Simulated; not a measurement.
System: Au(100) monolayer.

The cell holds 1 atom: 1 Au. Cell: a = 2.885 Å, b = 2.885 Å, c = 18.000 Å, α = 90.0°, β = 90.0°, γ = 90.0°. Vacuum lies along c.

```
Au
1.0
     2.88500    0.00000    0.00000
     0.00000    2.88500    0.00000
     0.00000    0.00000   18.00000
Au
1
Direct
  0.50000 0.50000 0.50000
```

Computed with an electronic-structure code: plane-wave DFT, PBE, built-in PAW. Settings: metal Au, face 100, setting 1 layer.

Running mean over 2.04 Å of the planar mean; the ramp of the sawtooth is left out.

Q: Give the electron's electrostatic potential energy less the Fermi level against z at this level of theory.

In the vacuum the potential turns flat, and its height over the Fermi level, 6.00 eV, is the work function of the face beside that plateau.

Table of electron's electrostatic potential energy less the Fermi level by z:

```tsv
z (Å)	electron's electrostatic potential energy less the Fermi level (eV)
3.0	6.00
3.5	6.00
4.0	6.00
4.5	6.00
5.0	6.00
5.5	6.00
6.0	5.97
6.5	5.87
7.0	5.40
7.5	3.33
8.0	-0.908
8.5	-4.97
9.0	-6.44
9.5	-4.97
10.0	-0.908
10.5	3.33
11.0	5.40
11.5	5.87
12.0	5.97
12.5	6.00
13.0	6.00
13.5	6.00
14.0	6.00
14.5	6.00
15.0	6.00
```

Measured cost of this study's runs, whether or not they are used above (SCF, PBE, Au, k-mesh 14×14×1, cutoff 420 eV), all on 2 threads of Arm Neoverse N1, shared host:

| atoms | runs | wall time |
| --- | --- | --- |
| 1 | 1 | 8.3 s |
| 2 | 1 | 15 s |
| 3 | 1 | 25 s |
| 4 | 1 | 39 s |
| 5 | 1 | 46 s |
| 6 | 1 | 64 s |
| 8 | 1 | 1.9 min |
| 10 | 1 | 3 min |
| 13 | 1 | 5.1 min |
| 7 | 3 | 69 s to 1.8 min each |

[Logs are printed without paths, hosts, clocks, repeated set-up lines and the standing remarks that a program may print on its own settings, such as how far it seeks lower states.]

[Hosts, paths, dates, database ids (printed as entryN), source tags and the programs' standing remarks are cut or masked in the printed files.]

[Maps of the electrostatic potential energy from the program leave out the sawtooth potential of an applied field or a dipole correction, so their vacuum need not be flat; planar profiles and work functions include it.]
